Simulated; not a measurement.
# 1T-PtSSe bilayer (like faces together) in a perpendicular field, part 2 of 3

Wanted: the out-of-plane response of the 1T-PtSSe bilayer (like faces together). A positive field points along +c.

Plane-wave DFT, PBE-D3(BJ), built-in PAW.

So far. Step 2 (Relaxation): The lattice constant a goes from 3.660 to 3.629 Å.

### Step 3. Atoms held, field 0

A sawtooth potential applies the field, turning back in the middle of the vacuum. With the dipole correction the typed value is the field outside the slab. The induced dipole is small, so the SCF threshold is tight.

The cell differs from the one that the last finished run ended in (c 45.445 → 25.695 Å).

input.yaml reads:

```yaml
crystal:
  lattice:
    - [3.6287475829, 0.0, 0.0]
    - [-1.8143737915, 3.1425875908, 0.0]
    - [0.0, 0.0, 25.6950630081]
  atoms:
    - { symbol: Se, position: [0.6666666667, 0.3333333333, 0.3502618381] }
    - { symbol: Pt, position: [0.0, 0.0, 0.4029509367] }
    - { symbol: S, position: [0.3333333333, 0.6666666667, 0.4497169072] }
    - { symbol: Se, position: [0.0, 0.0, 0.6497381619] }
    - { symbol: Pt, position: [0.3333333333, 0.6666666667, 0.5970995753] }
    - { symbol: S, position: [0.6666666667, 0.3333333333, 0.5500490897] }
kpoints:
  mp_grid: { grid: [18, 18, 1] }
  band_path:
    path: [[0, 0, 0], [0.5, 0, 0], [0.33333333, 0.33333333, 0], [0, 0, 0]]
    npoints: 16
hamiltonian:
  xc: pbe
  dispersion: d3bj
scf:
  occupations: { method: fermi_dirac, width: 0.05 }
  convergence: { dr2_threshold: 1.0e-10 }
efield:
  axis: 3
  dipole_correction: true
  ramp_position: 0.97
  ramp_width: 0.06
  amplitude: 0
output:
  dos: { projected: true, e_range: [-6, 5] }
  bader: true
  write_potential: true
  write_density: true
  volumetric_format: npy
  elf: true
```

On the command line:

```
$ dft run input.yaml --threads 4 --pin off --max-ram 6144MiB --backend cpu --events-out ev --progress --plain --runs-dir out
```

Numbers of over 12 decimals in the logs are rounded to 6 here.

Log:

```text
[...]
Crystal: 6 atoms, lattice volume = 293.018 Å³
Basis set: ecut = 420 eV, 5653 PW (Γ)
Bands: 48, of which v1, the nominal top of the filled ones, is band 40 counted from 1 (39 counted from 0)
Symmetry: 6 space group operations
[...]
k-points: 37 of 324 (time reversal used)
[...]
SCF iter   1: F=—  HF=-37792.560985 eV  |F-HF|=—  |Δ(HF+E_count)|=         —  Δρ=1.97e-3  dr2=1.15e-2  ethr=1.77e-3  p=-0.001 e·Å  D=-8.19e-4 V/Å  ΔV_dip=0.02 eV  dr2_dipole=1.43e-3  V_vac-E_F(+/−)=4.62/4.60 eV  ⟨swp⟩=9.4  Hψ=7691  notcnv=0
efield: sawtooth ramp at fractional position 0.9700 (set: `efield.ramp_position`, or a place that a band, a saddle search or an elastic batch's reference lends), width 0.0600; the density the first Hamiltonian is built on has a dipole p = -0.001 e·Å; the dipole correction subtracts the counter field D = -8.19e-4 V/Å, which shifts the + side's vacuum level by +0.02 eV against the − side's; the planar-averaged density in the ramp window peaks in size at 8.0e-6 e/Å³
[...]
SCF iter   2: F=—  HF=-37792.568284 eV  |F-HF|=—  |Δ(HF+E_count)|=   7.30e-3  Δρ=1.07e-3  dr2=7.36e-3  ethr=1.44e-5  p=0.009 e·Å  D=5.77e-3 V/Å  ΔV_dip=-0.15 eV  dr2_dipole=1.69e-3  V_vac-E_F(+/−)=4.53/4.68 eV  ⟨swp⟩=2.9  Hψ=3776  notcnv=0  defer=44
[...]
SCF iter  14: F=-37792.568186 eV  HF=-37792.568186 eV  |F-HF|=2.91e-11  |Δ(HF+E_count)|=  5.82e-11  Δρ=4.12e-8  dr2=5.12e-12  ethr=1.00e-12  p=0.007 e·Å  D=4.33e-3 V/Å  ΔV_dip=-0.11 eV  dr2_dipole=4.77e-13  V_vac-E_F(+/−)=4.50/4.62 eV  ⟨swp⟩=9.4  Hψ=4928  notcnv=0
SCF 1 converged in 14 iterations: F = -37792.568186 eV  dr2 = 5.12e-12
[...]
NSCF: frozen V_eff on 49 k-points
efield: sawtooth ramp at fractional position 0.9700 (kept from the solve that this one continues, or follows in the run), width 0.0600; the density the first Hamiltonian is built on has a dipole p = 0.007 e·Å; the dipole correction subtracts the counter field D = 4.33e-3 V/Å, which shifts the + side's vacuum level by -0.11 eV against the − side's; the planar-averaged density in the ramp window peaks in size at 3.8e-6 e/Å³
[...]
SCF converged after 14 iterations
Free energy (F): -37792.568186 eV
[...]
Internal energy: -37792.568038 eV  (E = F + TS)
E sigma→0 (E₀):  -37792.568112 eV
Entropy (-TS):   -0.000149 eV (-0.025 meV/atom)
Fermi energy:    2.092514 eV
Dipole field:    D = 0.004331 V/Å  (p = 0.007014 e·Å, saw-weighted, corrected)
Work function:   Φ+ = 4.5049 eV   Φ− = 4.6162 eV
Levels:          The Fermi level and band energies are counted from a zero that moves with the ramp; work functions are not
[...]
--- Band table (eV; the first three rows and the last of 37) ---
  k-point 0: bands = [... 36 lower, 0.7603, 0.9714, 0.9714, 1.3803, 3.9684, 3.9684, 4.2079, 4.2079, ... 4 higher]
  k-point 1: bands = [... 36 lower, 0.7715, 0.9261, 0.9846, 1.5648, 3.7320, 3.9069, 3.9896, 4.1597, ... 4 higher]
  k-point 2: bands = [... 36 lower, 0.7837, 0.8453, 1.0035, 1.7575, 3.2612, 3.4944, 3.7606, 4.0389, ... 4 higher]
  k-point 36: bands = [... 36 lower, -0.0291, -0.0256, 0.2611, 0.4113, 2.5167, 2.7439, 3.1295, 3.5180, ... 4 higher]
--- Bader charges: 6 sites ---
  site symbol  charge [e]  shift [e]
     0     Se     -0.0516     0.0033
     1     Pt      0.2884     0.0086
     2      S     -0.2406     0.0053
     3     Se     -0.0487     0.0033
     4     Pt      0.2905     0.0085
     5      S     -0.2379     0.0052
  estimated error of the sums over rays = 4.1e-4 e
```

Wall time 42 s (4 threads of Intel Xeon Platinum 8175M at 2.50GHz (Skylake/Cascade Lake), shared host); peak memory 1 GiB; 2.8 min of CPU time.

This step gave:

| Item | Value |
| --- | --- |
| energy at zero smearing | -37792.5681 eV |
| dipole along the normal | 0.007014 e·Å |
| gap along the path | 0.6253 eV |
| smallest direct gap along the path | 1.166 eV |
| step between the vacuum levels | -0.1113 eV |
| ionisation energy, upper face | 4.820 eV |
| electron affinity, upper face | 4.195 eV |
| ionisation energy, lower face | 4.931 eV |
| gap, the smaller of path and mesh | 0.6253 eV |

Running mean over a fixed 2.7 Å (it still follows the layers) of the planar mean; the ramp of the sawtooth is left out. Electron's electrostatic potential energy less the Fermi level against z:

z (Å), electron's electrostatic potential energy less the Fermi level (eV) and a bar from the least value:
```
      3.0       4.62 ##############################
      3.5       4.62 ##############################
      4.0       4.62 ##############################
      4.5       4.62 ##############################
      5.0       4.61 ##############################
      5.5       4.60 ##############################
      6.0       4.57 ##############################
      6.5       4.41 ##############################
      7.0       3.75 ############################
      7.5       2.33 #########################
      8.0       0.64 #####################
      8.5      -1.67 #################
      9.0      -4.79 ##########
      9.5      -7.66 ####
     10.0      -9.03 #
     10.5      -9.40 
     11.0      -8.59 ##
     11.5      -5.97 #######
     12.0      -2.87 ##############
     12.5      -1.26 #################
     13.0      -1.08 ##################
     13.5      -2.05 ################
     14.0      -4.78 ##########
     14.5      -7.81 ###
     15.0      -9.40 
     15.5      -9.34 
     16.0      -8.48 ##
     16.5      -6.14 #######
     17.0      -2.92 ##############
     17.5      -0.26 ####################
     18.0       1.60 ########################
     18.5       3.13 ###########################
     19.0       4.15 #############################
     19.5       4.42 ##############################
     20.0       4.48 ##############################
     20.5       4.50 ##############################
     21.0       4.50 ##############################
     21.5       4.50 ##############################
     22.0       4.50 ##############################
     22.5       4.50 ##############################
```

The density of states has structure finer than the step of the table below, so its rows give means over 0.25 eV, whole bins alone (the curve runs from -6 to 2.3 eV). Peaks (eV: height): -5.610: 12.9, -4.680: 11.3, -3.330: 17.2, -3.240: 23.2, -1.560: 19.8, -1.310: 10.2, 1.420: 13.7.

Table of density of states by energy, zero at the Fermi level of the run, which the smearing sets inside the gap; means over each step:

| energy (eV) | density of states (states/eV a cell) |
| --- | --- |
| -5.75 | 5.39 |
| -5.50 | 6.80 |
| -5.25 | 3.41 |
| -5.00 | 5.06 |
| -4.75 | 8.80 |
| -4.50 | 5.38 |
| -4.25 | 6.33 |
| -4.00 | 3.29 |
| -3.75 | 1.59 |
| -3.50 | 2.92 |
| -3.25 | 14.2 |
| -3.00 | 4.63 |
| -2.75 | 3.05 |
| -2.50 | 5.73 |
| -2.25 | 5.78 |
| -2.00 | 4.77 |
| -1.75 | 6.47 |
| -1.50 | 8.14 |
| -1.25 | 5.28 |
| -1.00 | 1.46 |
| -0.75 | 0.700 |
| -0.50 | 0.866 |
| -0.25 | 0.358 |
| 0.00 | 0 |
| 0.25 | 0.230 |
| 0.50 | 3.84 |
| 0.75 | 5.08 |
| 1.00 | 4.47 |
| 1.25 | 5.29 |
| 1.50 | 9.37 |
| 1.75 | 3.34 |
| 2.00 | 0.703 |

Projected DOS per atom over height of the atomic layer and energy from the Fermi level. Layers: Se Pt S S Pt Se from below.

Ten even steps from '_' (0.01 states/eV) to '@' (4.09 states/eV), each cell a mean:
```
____________
::..::......
--::::--::--
......::::::
....__......
____________
____________
____________
____________
::..::::..::
::::----::--
....::::....
::::..::::::
....____....
::@@....%%::
__..____--__
__::____..__
..++....++__
::++::..==..
..::....--..
..--....--..
..==....--..
```
Columns: height of the atomic layer (Å) from 9 to 16.7 (not evenly spaced); rows upwards: energy from the Fermi level (eV) from -5.96 to 2.23.

The electronic bands at the labelled points (eV, zero at the Fermi level of the run, which the smearing sets inside the gap):

| point | band 37 | band 38 | band 39 | band 40 | band 41 | band 42 | band 43 | band 44 |
| --- | --- | --- | --- | --- | --- | --- | --- | --- |
| Γ | -1.33 | -1.12 | -1.12 | -0.71 | 1.88 | 1.88 | 2.12 | 2.12 |
| halfway | -1.59 | -1.47 | -1.35 | -0.99 | 0.31 | 0.99 | 1.40 | 1.73 |
| M | -2.92 | -2.83 | -2.60 | -2.23 | 1.43 | 1.53 | 1.59 | 1.94 |
| halfway | -2.43 | -2.28 | -2.00 | -1.73 | 0.85 | 0.92 | 1.34 | 1.59 |
| K | -2.12 | -2.12 | -1.83 | -1.68 | 0.42 | 0.65 | 1.04 | 1.43 |
| halfway | -1.81 | -1.64 | -1.27 | -0.86 | 0.62 | 0.78 | 0.92 | 1.41 |
| Γ | -1.33 | -1.12 | -1.12 | -0.71 | 1.88 | 1.88 | 2.12 | 2.12 |

ELF in the ca plane at fractional y = 0.000, with atoms of Pt and Se within 0.2 Å of it. It is the smooth field of the valence electrons, not physical close to the nuclei.

Values, 5 rows by 16 columns, each cell a mean:
```
0.00 0.00 0.00 0.00 0.01 0.09 0.32 0.59 0.37 0.09 0.03 0.07 0.27 0.59 0.78 0.68
0.00 0.00 0.00 0.01 0.15 0.46 0.48 0.28 0.43 0.29 0.22 0.45 0.27 0.49 0.51 0.24
0.00 0.00 0.00 0.02 0.27 0.65 0.57 0.22 0.54 0.42 0.35 0.65 0.30 0.25 0.12 0.03
0.00 0.00 0.00 0.01 0.09 0.34 0.41 0.34 0.37 0.21 0.16 0.33 0.26 0.60 0.67 0.39
0.00 0.00 0.00 0.00 0.01 0.07 0.34 0.65 0.42 0.08 0.01 0.04 0.28 0.50 0.74 0.73
```
Columns run along c (16.0 Å, from fractional 0.11 to 0.74 of the cell), rows up along a (3.6 Å). Atoms in or near the plane, at fractional coordinates: Pt at (0.40, 0.00), Se at (0.65, 0.00).

Electrostatic potential energy in the ca plane at fractional y = 0.000, with atoms of Pt and Se within 0.2 Å of it. With pseudopotentials it is smooth inside the atoms' cores, unlike the true potential.

Ten even steps from '0' (-38 eV) to '9' (7 eV), each cell a mean:
```
99999999999999999840000599999999999646655899
99999999999999999873014799999999999854457999
99999999999999998888778899999999888887789999
99999999999999988788998889999988877789999999
99999999999999987789998888999988777789999999
99999999999999998888888889999988888888899999
99999999999999999886446899999999998875578999
99999999999999999860001699999999999745546999
99999999999999999830000489999999998646755899
```
Columns run along c (16.0 Å, from fractional 0.11 to 0.74 of the cell; values clipped at the 3rd and 97th percentile), rows up along a (3.6 Å). Atoms in or near the plane, at fractional coordinates: Pt at (0.40, 0.00), Se at (0.65, 0.00).

Valence density in the ca plane at fractional y = 0.000, with atoms of Pt and Se within 0.2 Å of it. It is the smooth field of the valence electrons, not physical close to the nuclei.

Values in e/Å³, 5 rows by 16 columns, each cell a mean:
```
 0  0  0  0  0  0  1  6  1  0  0  0  0  6  3  0
 0  0  0  0  0  0  0  1  0  0  0  0  0  0  0  0
 0  0  0  0  0  0  0  0  0  0  0  1  1  0  0  0
 0  0  0  0  0  0  0  1  0  0  0  0  0  1  0  0
 0  0  0  0  0  0  1  8  2  0  0  0  0 10  5  0
```
Columns run along c (16.0 Å, from fractional 0.11 to 0.74 of the cell), rows up along a (3.6 Å). Atoms in or near the plane, at fractional coordinates: Pt at (0.40, 0.00), Se at (0.65, 0.00).

The gap is 0.63 eV, with the valence edge 4.82 eV and the conduction edge 4.19 eV under the upper vacuum level. Spin-orbit coupling, left out in this run, matters for the bands of elements this heavy.

### Step 4. Single point, field 0.03 V/Å

input.yaml, as its differences from that of step 3:

```diff
@@ -28,6 +28,4 @@
   ramp_width: 0.06
-  amplitude: 0
+  amplitude: 0.03
 output:
-  dos: { projected: true, e_range: [-6, 5] }
-  bader: true
   write_potential: true
@@ -35,2 +33 @@
   volumetric_format: npy
-  elf: true
```

Log:

```text
[...]
Crystal: 6 atoms, lattice volume = 293.018 Å³
Basis set: ecut = 420 eV, 5653 PW (Γ)
Bands: 48, of which v1, the nominal top of the filled ones, is band 40 counted from 1 (39 counted from 0)
Symmetry: 6 space group operations
[...]
k-points: 37 of 324 (time reversal used)
[...]
k-point 0: bands = [... 36 lower, 0.7632, 0.9684, 0.9684, 1.3800, 3.9712, 3.9712, 4.2050, 4.2050, ... 4 higher]
  k-point 1: bands = [... 36 lower, 0.7743, 0.9247, 0.9816, 1.5643, 3.7347, 3.9095, 3.9869, 4.1569, ... 4 higher]
  k-point 2: bands = [... 36 lower, 0.7864, 0.8442, 1.0006, 1.7571, 3.2641, 3.4914, 3.7630, 4.0364, ... 4 higher]
  k-point 36: bands = [... 36 lower, -0.0323, -0.0186, 0.2623, 0.4064, 2.5224, 2.7366, 3.1357, 3.5134, ... 4 higher]
[key lines of the parts left out:]
SCF converged after 15 iterations
Free energy (F): -37792.568669 eV
Fermi energy:    2.093202 eV
Dipole field:    D = 0.015541 V/Å  (p = 0.025166 e·Å, saw-weighted, corrected)
```

It took 24 s on 4 threads; peak memory 1 GiB; 95 s of CPU time.

The dipole is 0.0252 e·Å, 0.0182 e·Å from its value without field, and the gap 0.627 eV.

### Step 5. Single point, field -0.03 V/Å

input.yaml, as its differences from that of step 4:

```diff
@@ -28,3 +28,3 @@
   ramp_width: 0.06
-  amplitude: 0.03
+  amplitude: -0.03
 output:
```

Log:

```text
[...]
Crystal: 6 atoms, lattice volume = 293.018 Å³
Basis set: ecut = 420 eV, 5653 PW (Γ)
Bands: 48, of which v1, the nominal top of the filled ones, is band 40 counted from 1 (39 counted from 0)
Symmetry: 6 space group operations
[...]
k-points: 37 of 324 (time reversal used)
[...]
k-point 0: bands = [... 36 lower, 0.7570, 0.9745, 0.9745, 1.3806, 3.9652, 3.9652, 4.2110, 4.2110, ... 4 higher]
  k-point 1: bands = [... 36 lower, 0.7682, 0.9276, 0.9877, 1.5652, 3.7290, 3.9038, 3.9925, 4.1626, ... 4 higher]
  k-point 2: bands = [... 36 lower, 0.7805, 0.8466, 1.0065, 1.7578, 3.2579, 3.4976, 3.7579, 4.0415, ... 4 higher]
  k-point 36: bands = [... 36 lower, -0.0327, -0.0263, 0.2599, 0.4162, 2.5109, 2.7512, 3.1232, 3.5226, ... 4 higher]
[key lines of the parts left out:]
SCF converged after 15 iterations
Free energy (F): -37792.568248 eV
Fermi energy:    2.091662 eV
Dipole field:    D = -0.006888 V/Å  (p = -0.011154 e·Å, saw-weighted, corrected)
```

Elapsed: 24 s, on 4 threads; peak memory 1 GiB; 95 s of CPU time.

The dipole is -0.0112 e·Å, -0.0182 e·Å from its value without field, and the gap 0.624 eV.

### Step 6. Atoms held, field 0.15 V/Å

input.yaml, as its differences from that of step 5:

```diff
@@ -28,3 +28,3 @@
   ramp_width: 0.06
-  amplitude: -0.03
+  amplitude: 0.15
 output:
```

Log:

```text
[...]
Crystal: 6 atoms, lattice volume = 293.018 Å³
Basis set: ecut = 420 eV, 5653 PW (Γ)
Bands: 48, of which v1, the nominal top of the filled ones, is band 40 counted from 1 (39 counted from 0)
Symmetry: 6 space group operations
[...]
k-points: 37 of 324 (time reversal used)
[...]
k-point 0: bands = [... 36 lower, 0.7707, 0.9587, 0.9587, 1.3783, 3.9787, 3.9787, 4.1955, 4.1955, ... 4 higher]
  k-point 1: bands = [... 36 lower, 0.7817, 0.9204, 0.9721, 1.5621, 3.7414, 3.9164, 3.9781, 4.1480, ... 4 higher]
  k-point 2: bands = [... 36 lower, 0.7934, 0.8413, 0.9914, 1.7549, 3.2715, 3.4818, 3.7690, 4.0284, ... 4 higher]
  k-point 36: bands = [... 36 lower, -0.0480, 0.0088, 0.2688, 0.3857, 2.5439, 2.7062, 3.1598, 3.4942, ... 4 higher]
[key lines of the parts left out:]
SCF converged after 14 iterations
Free energy (F): -37792.576048 eV
Fermi energy:    2.094317 eV
Dipole field:    D = 0.060399 V/Å  (p = 0.097804 e·Å, saw-weighted, corrected)
```

It took 23 s on 4 threads; peak memory 1 GiB; 90 s of CPU time.

The dipole is 0.0978 e·Å, 0.0908 e·Å from its value without field, and the gap 0.630 eV.

### Step 7. Single point, field 0.25 V/Å

input.yaml, as its differences from that of step 6:

```diff
@@ -28,3 +28,3 @@
   ramp_width: 0.06
-  amplitude: 0.15
+  amplitude: 0.25
 output:
```

Log:

```text
[...]
Crystal: 6 atoms, lattice volume = 293.018 Å³
Basis set: ecut = 420 eV, 5653 PW (Γ)
Bands: 48, of which v1, the nominal top of the filled ones, is band 40 counted from 1 (39 counted from 0)
Symmetry: 6 space group operations
[...]
k-points: 37 of 324 (time reversal used)
[...]
k-point 0: bands = [... 36 lower, 0.7711, 0.9543, 0.9543, 1.3761, 3.9795, 3.9795, 4.1908, 4.1908, ... 4 higher]
  k-point 1: bands = [... 36 lower, 0.7820, 0.9187, 0.9677, 1.5596, 3.7418, 3.9170, 3.9737, 4.1436, ... 4 higher]
  k-point 2: bands = [... 36 lower, 0.7936, 0.8410, 0.9871, 1.7525, 3.2720, 3.4772, 3.7692, 4.0244, ... 4 higher]
  k-point 36: bands = [... 36 lower, -0.0645, 0.0306, 0.2754, 0.3674, 2.5602, 2.6797, 3.1788, 3.4777, ... 4 higher]
[key lines of the parts left out:]
SCF converged after 15 iterations
Free energy (F): -37792.588856 eV
Fermi energy:    2.093186 eV
Dipole field:    D = 0.097792 V/Å  (p = 0.158356 e·Å, saw-weighted, corrected)
```

It took 25 s on 4 threads; peak memory 1 GiB.

The dipole is 0.158 e·Å, 0.151 e·Å from its value without field, and the gap 0.631 eV.

### Step 8. Single point, field -0.25 V/Å

input.yaml, as its differences from that of step 7:

```diff
@@ -28,4 +28,6 @@
   ramp_width: 0.06
-  amplitude: 0.25
+  amplitude: -0.25
 output:
+  dos: { projected: true, e_range: [-6, 5] }
+  bader: true
   write_potential: true
@@ -33 +35,2 @@
   volumetric_format: npy
+  elf: true
```

Log:

```text
[...]
Crystal: 6 atoms, lattice volume = 293.018 Å³
Basis set: ecut = 420 eV, 5653 PW (Γ)
Bands: 48, of which v1, the nominal top of the filled ones, is band 40 counted from 1 (39 counted from 0)
Symmetry: 6 space group operations
[...]
k-points: 37 of 324 (time reversal used)
[...]
k-point 36: bands = [... 36 lower, -0.0870, -0.0166, 0.2571, 0.4491, 2.4648, 2.8014, 3.0743, 3.5544, ... 4 higher]
--- Bader charges: 6 sites ---
  site symbol  charge [e]  shift [e]
     0     Se     -0.0342     0.0033
     1     Pt      0.2876     0.0086
     2      S     -0.2465     0.0053
     3     Se     -0.0660     0.0033
     4     Pt      0.2909     0.0086
     5      S     -0.2318     0.0052
  estimated error of the sums over rays = 4.4e-4 e
[key lines of the parts left out:]
SCF converged after 16 iterations
Free energy (F): -37792.585356 eV
Fermi energy:    2.080694 eV
Dipole field:    D = -0.089185 V/Å  (p = -0.144419 e·Å, saw-weighted, corrected)
```

Elapsed: 45 s, on 4 threads; peak memory 1 GiB; 2.9 min of CPU time.

The dipole is -0.144 e·Å, -0.151 e·Å from its value without field, and the gap 0.609 eV.

[end of part 2 of 3]

[Logs are printed without paths, hosts, clocks, repeated set-up lines and the standing remarks that a program may print on its own settings, such as how far it seeks lower states.]

[Hosts, paths, dates, database ids (printed as entryN), source tags and the programs' standing remarks are cut or masked in the printed files.]

[Maps of the electrostatic potential energy from the program leave out the sawtooth potential of an applied field or a dipole correction, so their vacuum need not be flat; planar profiles and work functions include it.]

[The density of states shown here was stored with 400 of the rows of the run's finer table, so its peaks can read low, often by over a quarter, or be missed, and its means over a window can be off by a tenth or more.]
